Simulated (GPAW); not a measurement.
# Angle-resolved view of the (110) face of zinc-blende AlAs (10-atom slab), part 2 of 3

Wanted: the bands by layer, the work function or ionisation potential, and valence spectra of the (110) face of zinc-blende AlAs (10-atom slab).

GPAW 26.7.0; DFT, PBEsol, PAW datasets of GPAW, plane waves, scalar-relativistic.

So far, gap on the k-mesh (eV): step 2 (relaxation) 0.690.

### Step 3. Layer-resolved bands, DOS and potential

The main run: bands along the zone's path, each state's share in the top and middle regions, the DOS and the planar potential.

Contents of run.py:

```python
import json
import numpy as np
from ase import Atoms
from ase.parallel import paropen
from gpaw import GPAW, PW, FermiDirac, Mixer, MixerDif, setup_paths

setup_paths.insert(0, '.')
atoms = Atoms(['As', 'Al', 'Al', 'As', 'Al', 'As', 'Al', 'As', 'Al', 'As'],
              cell=[[4.002931, 0.0, 0.0], [0.0, 5.661, 0.0], [0.0, 0.0, 22.305863]],
              scaled_positions=[[0.5, 0.279877, 0.690454], [-0.0, 0.073986, 0.658054], [0.5, 0.489978, 0.593583], [-0.0, 0.742706, 0.589434], [0.0, 0.0, 0.5], [0.5, 0.25, 0.5], [0.5, 0.489978, 0.406417], [0.0, 0.742706, 0.410566], [0.0, 0.073986, 0.341946], [0.5, 0.279877, 0.309546]],
              pbc=(True, True, True))
params = dict(mode=PW(420),
              xc='PBEsol',
              kpts={'size': (8, 6, 1), 'gamma': True},
              occupations=FermiDirac(0.02),
              nbands=-15,
              maxiter=200,
              txt='gs.txt',
              mixer=Mixer(0.05, 8, 80))
atoms.calc = calc = GPAW(**params)
atoms.get_potential_energy()
ef = calc.get_fermi_level()
nk, ns = len(calc.get_ibz_k_points()), calc.get_number_of_spins()
out = dict(free=atoms.get_potential_energy(force_consistent=True), ef=ef, nel=calc.get_number_of_electrons(), cell=atoms.cell[:], frac=atoms.get_scaled_positions(wrap=False),
           eig=[[calc.get_eigenvalues(k, s) for k in range(nk)] for s in range(ns)], forces=atoms.get_forces(apply_constraint=False))
out['v'] = calc.get_electrostatic_potential().mean(axis=(0, 1))
out['site_potential'] = calc.get_atomic_electrostatic_potentials()
dos = calc.dos(shift_fermi_level=False)
e = ef + np.arange(-30, 12, 0.05)
out['e'], out['dos'] = e - ef, dos.raw_dos(e, width=0.12)
kpts = [[0.5, 0.0, 0.0], [0.464286, 0.0, 0.0], [0.428571, 0.0, 0.0], [0.392857, 0.0, 0.0], ..., [0.5, 0.05, 0.0]]  # list cut here
bands = calc.fixed_density(kpts=kpts, symmetry='off', txt='bands.txt', convergence={'bands': -3})
out['band_e'] = [[bands.get_eigenvalues(k, s) for k in range(len(kpts))] for s in range(ns)]
bands.write('bands.gpw', mode='all')
with paropen('out.json', 'w') as f:
    json.dump(out, f, default=lambda a: a.tolist())
```

On the command line:

```sh
> gpaw-setup -f PBEsol As > setup.log
> gpaw-setup -f PBEsol Al > setup.log
> OMP_NUM_THREADS=1 mpirun -n 4 gpaw python run.py > run.log
```

Numbers of over 12 decimals in the logs are rounded to 6 here.

The log of the run:

```text
__  _  _
 | _ |_)|_||  |
 |__||  | ||/\| - 26.7.0

units:  Angstrom and eV
cores:  4
OpenMP: True

Versions:

Paths:

Git-hashes:

OMP_NUM_THREADS: 1

Environment variables:
  GPAW_CPUPY:          False
  GPAW_DEBUG:          False
  GPAW_MPI_BACKEND:    cgpaw
  GPAW_MPI_OPTIONS:    None
  GPAW_NO_C_EXTENSION: False
  GPAW_NO_GPU_MPI:     False
  GPAW_TRACE:          False
  GPAW_USE_GPUS:       False

Input parameters:
  mode=PW(ecut=420.0),
  kpts=MonkhorstPack(size=(8, 6, 1), gamma=True),
  maxiter=200,
  mixer=Pulay(name='pulay', nmaxold=8, beta=0.05, weight=80, sigma=0.015, g_ss=None),
  nbands=-15,
  occupations=Occupations(name='fermi-dirac', width=0.02, fixmagmom=False),
  xc=XC(name='PBEsol')

Diagonalizing LCAO Hamiltonian
Converting LCAO to pw mode
    .---------.
   /|         |
  / |         |
 *  |         |
 |  |         |
 |  |         |
 |  |         |
 |  |         |
 |  |         |
 |  |         |
 |  |         |
 |  |  As     |
 AlAs         |
 |  |  Al     |
 |  |         |
 |  |         |
 |  |  As     |
 AlAs         |
 |  |  Al     |
 |  |         |
 |  |         |
 Al |  As     |
 |  |         |
 |  |         |
 |  |         |
 |  |         |
 |  |         |
 |  .---------.
 | /         /
 |/         /
 *---------*

Atoms  # Å, Bohr magnetons
|   | symbol |        x |        y |         z |    initial magnetic moments |
|---|--------|----------|----------|-----------|-----------------------------|
| 0 |     As | 2.001466 | 1.584384 | 15.401172 | ( 0.0000,  0.0000,  0.0000) |
| 1 |     Al | 0.000000 | 0.418835 | 14.678462 | ( 0.0000,  0.0000,  0.0000) |
| 2 |     Al | 2.001466 | 2.773765 | 13.240381 | ( 0.0000,  0.0000,  0.0000) |
| 3 |     As | 0.000000 | 4.204459 | 13.147834 | ( 0.0000,  0.0000,  0.0000) |
| 4 |     Al | 0.000000 | 0.000000 | 11.152931 | ( 0.0000,  0.0000,  0.0000) |
| 5 |     As | 2.001466 | 1.415250 | 11.152931 | ( 0.0000,  0.0000,  0.0000) |
| 6 |     Al | 2.001466 | 2.773765 |  9.065482 | ( 0.0000,  0.0000,  0.0000) |
| 7 |     As | 0.000000 | 4.204459 |  9.158029 | ( 0.0000,  0.0000,  0.0000) |
| 8 |     Al | 0.000000 | 0.418835 |  7.627401 | ( 0.0000,  0.0000,  0.0000) |
| 9 |     As | 2.001466 | 1.584384 |  6.904691 | ( 0.0000,  0.0000,  0.0000) |

Unit cell  # Å
| periodic |        x |        y |         z |   lengths |    angles |
|----------|----------|----------|-----------|-----------|-----------|
|      yes | 4.002931 | 0.000000 |  0.000000 |  4.002931 | 90.000000 |
|      yes | 0.000000 | 5.661000 |  0.000000 |  5.661000 | 90.000000 |
|      yes | 0.000000 | 0.000000 | 22.305863 | 22.305863 | 90.000000 |

Number of symmetries: 4
Symmetry operations  # r_c * U_cc + t_c -> r_c
|   | kind |            matrix            |
|---|------|------------------------------|
| 0 |  E   |  1, 0, 0,  0, 1, 0,  0, 0, 1 |
| 1 |  σ   |  1, 0, 0,  0, 1, 0,  0, 0,-1 |
| 2 |  σ   | -1, 0, 0,  0, 1, 0,  0, 0, 1 |
| 3 |  C2  | -1, 0, 0,  0, 1, 0,  0, 0,-1 |

BZ-sampling:
  Number of BZ points: 48
  Number of IBZ points: 20

  Monkhorst-Pack size: [8, 6, 1]
  Monkhorst-Pack shift: [0.0625, 0.083333, 0.0]

K-points  # in reciprocal-cell coordinates
|     |                                coordinates |     weight |
|-----|--------------------------------------------|------------|
|   0 | (  0.00000000,   0.00000000,   0.00000000) | 0.02083333 |
|   1 | (  0.00000000,   0.16666667,   0.00000000) | 0.04166667 |
|   2 | (  0.00000000,   0.33333333,   0.00000000) | 0.04166667 |
|   3 | (  0.00000000,   0.50000000,   0.00000000) | 0.02083333 |
|   4 | (  0.12500000,   0.00000000,   0.00000000) | 0.04166667 |
|   5 | (  0.12500000,   0.16666667,   0.00000000) | 0.08333333 |
|   6 | (  0.12500000,   0.33333333,   0.00000000) | 0.08333333 |
|   7 | (  0.12500000,   0.50000000,   0.00000000) | 0.04166667 |
|   8 | (  0.25000000,   0.00000000,   0.00000000) | 0.04166667 |
|   9 | (  0.25000000,   0.16666667,   0.00000000) | 0.08333333 |
| ... |                                            |            |
|  19 | (  0.50000000,   0.50000000,   0.00000000) | 0.02083333 |

Plane wave coefficients: 9933
Cutoff: 420.0 eV

Spin-components: 1 (collinear spins)
Bands:           35
Projectors:      50
Spin-degeneracy: 2
Datatype:        complex128

  Storage: CPU
  Wave functions: 111_249_600 bytes (27_812_400 per core)
  Projectors: 92_178_240 bytes (23_044_560 per core)

Parallelization:
  kpt:    4
  domain: 1
  band:   1

Density:
  Valence electrons: 40.0
  Components: 1
  Grid points: [ 20  27 108]
  Charge: 0.0  # |e|

Potential:
  Grid points: [ 20  27 108]

species:
  As:
    name:    Arsenic
    Z:       33.0
    valence: 5
    core:    28
    charge:  0.0  # [|e|]
    compensation charges:
      type: gauss
      rc: 0.33  # [Å]
      lmax: 2
    cutoffs:
      filter: 1.87  # [Å]
      core: 2.96  # [Å]
    projectors
    | kind |    occ | energy [eV] | rcut [Å] |
    |------|--------|-------------|----------|
    |   4s |  2.000 |     -14.495 |    1.058 |
    |   4p |  3.000 |      -5.197 |    1.058 |
    |    s |        |      12.716 |    1.058 |
    |    p |        |      22.014 |    1.058 |
    |    d |        |       0.000 |    1.058 |

    Using partial waves for As as LCAO basis

  Al:
    name:    Aluminium
    Z:       13.0
    valence: 3
    core:    10
    charge:  0.0  # [|e|]
    compensation charges:
      type: gauss
      rc: 0.34  # [Å]
      lmax: 2
    cutoffs:
      filter: 1.91  # [Å]
      core: 2.36  # [Å]
    projectors
    | kind |    occ | energy [eV] | rcut [Å] |
    |------|--------|-------------|----------|
    |   3s |  2.000 |      -7.715 |    1.085 |
    |   3p |  1.000 |      -2.689 |    1.085 |
    |    s |        |      19.497 |    1.085 |
    |    p |        |      24.522 |    1.085 |
    |    d |        |       0.000 |    1.085 |

    Using partial waves for Al as LCAO basis

Reference energy: -340247.854030  # eV

eigensolver:
  PPCG
  Converge bands: occupied
  niter=2

density mixing:
  Pulay-Mixer
  Linear mixing parameters: 0.05
  Old densities: 8
  Fourier metric: weight=80, sigma=0.015

occupation numbers:
  Fermi-Dirac:
    width: 0.0200  # eV

poisson solver:
  ecut: 3360.0  # eV

xc functional:
  name: PBEsol with 2 nearest neighbor stencil

Initialization done in: 1.445 s

convergence criteria:
- Maximum [total energy] change in last 3 cyles: 0.0005 eV / valence electron
- Maximum integral of absolute [dens]ity change: 0.0001 electrons / valence electron
- Maximum integral of absolute [eigenst]ate change: 4e-08 eV^2 / valence electron
maximum number of iterations: 200

SCF iterations
|iter     |     time |      energy | eigst |  dens |
|---------|----------|-------------|-------|-------|
|iter:   1|       0s |  -49.018882 | -0.36 |       |
|iter:   2|       3s |  -48.860173 | -2.02 | -0.82 |
|iter:   3|       5s |  -47.965118 | -1.83 | -0.85 |
|iter:   4|       8s |  -47.964198 | -2.84 | -1.22 |
|iter:   5|      11s |  -47.932306 | -2.91 | -1.31 |
|iter:   6|      13s |  -47.928630 | -4.11 | -1.76 |
|iter:   7|      16s |  -47.927572c| -3.91 | -1.84 |
|iter:   8|      19s |  -47.923055c| -4.16 | -2.25 |
|iter:   9|      21s |  -47.923034c| -5.42 | -2.73 |
|iter:  10|      24s |  -47.922947c| -5.65 | -2.78 |
|iter:  11|      27s |  -47.922956c| -6.60 | -3.22 |
|iter:  12|      30s |  -47.922954c| -6.60 | -3.31 |
|iter:  13|      32s |  -47.922953c| -7.91c| -3.86 |
|iter:  14|      35s |  -47.922954c| -7.80c| -3.88 |
|iter:  15|      36s |  -47.922954c| -8.36c| -4.25c|

Converged in 15 steps
SCF loop duration: 38.911 s (2.594 s/step)
Energy contributions relative to reference atoms: (reference = -340247.854030)

Energy contributions:
  Kinetic:          82.505711
  Coulomb:         -74.857873
  Zero:             -0.078726
  External:          0.000000
  Xc:              -55.492067
  Entropy:          -0.000000
  Spinorbit:         0.000000
  ----------------------------
  Free energy:     -47.922954
  Extrapolated:    -47.922954

dipole moment: (-47.151045, -21.638737, -0.000157)  # |e|*Ang

Fermi level: -0.724
Eigenvalues  # (at kpt = [0.000, 0.000, 0.000])
| band index |      eig [eV] | occ [0-2] |
|------------|---------------|-----------|
|          0 |       -12.704 |     2.000 |
|        ... |               |           |
|         12 |        -3.037 |     2.000 |
|         13 |        -2.512 |     2.000 |
|         14 |        -2.465 |     2.000 |
|         15 |        -1.836 |     2.000 |
|         16 |        -1.533 |     2.000 |
|         17 |        -1.413 |     2.000 |
|         18 |        -1.306 |     2.000 |
|         19 |        -1.070 |     2.000 |
|         20 |         0.439 |     0.000 |
|         21 |         0.860 |     0.000 |
|         22 |         1.074 |     0.000 |
|         23 |         1.653 |     0.000 |
|         24 |         1.921 |     0.000 |
|         25 |         2.262 |     0.000 |
|         26 |         3.037 |     0.000 |
|         27 |         3.127 |     0.000 |
|        ... |               |           |
|         34 |         4.512 |     0.000 |

Gap: 0.691 eV
Transition (v -> c):
  (s=0, k=0, n=19, [0.00, 0.00, 0.00]) -> (s=0, k=16, n=20, [0.50, 0.00, 0.00])
Direct/indirect transitions are different
Direct gap: 1.229 eV
Transition at: (s=0, k=16, n=19, [0.50, 0.00, 0.00])

Forces  # eV/Ang
|        x |        y |        z |
|----------|----------|----------|
|  0.00000 | -0.00572 |  0.00128 |  # As   0
| -0.00000 |  0.01815 |  0.00946 |  # Al   1
|  0.00000 | -0.00585 |  0.00839 |  # Al   2
|  0.00000 | -0.00744 |  0.00515 |  # As   3
|  0.00000 | -0.23318 |  0.00000 |  # Al   4
|  0.00000 |  0.23201 |  0.00000 |  # As   5
|  0.00000 | -0.00585 | -0.00839 |  # Al   6
|  0.00000 | -0.00744 | -0.00515 |  # As   7
| -0.00000 |  0.01815 | -0.00946 |  # Al   8
|  0.00000 | -0.00572 | -0.00128 |  # As   9

Force computation time: 0.551  # s
```

Run time: 4.4 min. Hardware: 4 MPI ranks of Arm Neoverse V2, shared host; 18 min of CPU time.

This step gave:

| Property | Result |
| --- | --- |
| free energy | -47.92 eV |
| Fermi energy | -0.7235 eV |
| gap on the k-mesh | 0.6913 eV |
| ionisation potential, upper face | 5.369 eV |
| upper vacuum level less the lowest empty level (Kohn–Sham affinity) | 4.678 eV |
| ionisation potential, lower face | 5.369 eV |

A(k,E), total over k along the path and E. Zero: valence-band maximum.

Values in eV⁻¹, 12 rows by 16 columns, each cell a mean:
```
2.8 2.2 3.1 3.7 4.1 3.7 3.4 3.1 3.7 4.4 3.4 3.8 4.7 3.2 2.8 2.9
2.4 3.2 3.8 3.6 2.3 2.5 3.0 3.1 3.5 3.7 3.6 2.9 2.4 2.6 2.7 2.2
2.9 2.3 2.0 2.4 2.7 3.3 3.4 3.6 3.2 2.0 2.0 2.1 1.8 2.0 2.6 3.1
1.2 1.7 1.0 0.7 1.5 1.3 1.0 0.7 0.4 0.2 0.2 0.7 1.0 1.4 1.6 1.2
1.0 0.3 0.2 0.3 0.9 0.9 0.5 0.3 0.3 0.3 0.3 0.2 0.2 0.2 0.4 1.0
2.1 2.3 2.6 3.5 3.9 4.0 4.6 5.7 5.2 3.9 3.6 3.2 2.6 2.6 2.5 2.1
4.2 3.9 3.5 3.5 3.5 3.6 3.7 3.2 3.7 4.0 2.3 3.2 3.5 3.5 3.2 4.0
2.6 2.3 3.3 3.0 2.2 2.2 2.1 1.2 1.2 1.6 3.1 2.5 2.9 3.0 3.4 2.9
0.9 2.5 2.3 1.9 1.8 1.6 1.0 1.3 1.4 1.8 1.6 0.6 0.4 0.3 0.3 0.5
4.0 2.8 2.0 1.7 1.6 1.7 2.0 1.8 1.8 2.3 3.0 3.5 3.2 3.4 4.0 4.2
0.2 0.2 0.2 0.2 0.3 0.2 0.2 0.4 0.5 0.3 0.2 0.9 1.3 1.1 0.5 0.3
0.1 0.1 0.0 0.0 0.0 0.0 0.0 0.0 0.0 0.0 0.0 0.1 0.1 0.1 0.1 0.1
```
Columns: k along the path (Å⁻¹) from 0 to 2.68; rows upwards: E (eV) from -7.35 to 5.06.

A(k,E), top over k along the path and E. Zero: valence-band maximum.

Ten even steps from '0' (0.01 eV⁻¹) to '9' (2.94 eV⁻¹), each cell a mean:
```
331244433445432234444464234432
433324455421234456422224421134
233433421123444444433322122332
223454333323322343233333445422
333212332235443343332222111333
101232223432333310001211120001
222200001111000000000011123222
111000000000000000000000000111
000000001100000000000000000000
111122356665543333222233322211
334443432234589965555532334443
555444434455655565332235544455
233334443322210014423442222222
111124443333211100342122344421
222332100012221122012222110122
002222222210001111320000000000
233221110001121121133200000012
654222111122111111233444456766
000000001100111111101233322100
000000000000000000000000000000
000000000000000000000000000000
000000000000000000000000000000
```
Columns: k along the path (Å⁻¹) from 0 to 2.68; rows upwards: E (eV) from -7.35 to 5.06.

A(k,E), middle over k along the path and E. Zero: valence-band maximum.

Ten even steps from '0' (0.01 eV⁻¹) to '9' (2.27 eV⁻¹), each cell a mean:
```
331133323578743466666798444433
433236688631345566422358953134
234555642233444455555532133432
224564333445433333334334456422
775212222233433343221221112577
110121122222333310001110110001
011100002221000000000001112110
111000000000000000000000000111
000000001110000000000000000000
011122366666543333211122211110
111233433334689876765421122211
444444322235679995445445544444
799765455544421136423554457777
642344654444222101562134567866
333454110121111122014555421123
013333444420000001210000000000
232221111112221122233210000012
776543222234443344566555567887
111111223221122222112444444211
000000000000000000000012100000
000000000000000000000000000000
000000000000000000000000000000
```
Columns: k along the path (Å⁻¹) from 0 to 2.68; rows upwards: E (eV) from -7.35 to 5.06.

(Part 2 of 3 ends here.)

[Logs are printed without paths, hosts, clocks, repeated set-up lines and the standing remarks that a program may print on its own settings, such as how far it seeks lower states.]

[Hosts, paths, dates, database ids (printed as entryN), source tags and the programs' standing remarks are cut or masked in the printed files.]

[Maps of the electrostatic potential energy from the unnamed code leave out the sawtooth potential of an applied field or a dipole correction, so their vacuum need not be flat; work functions include it.]
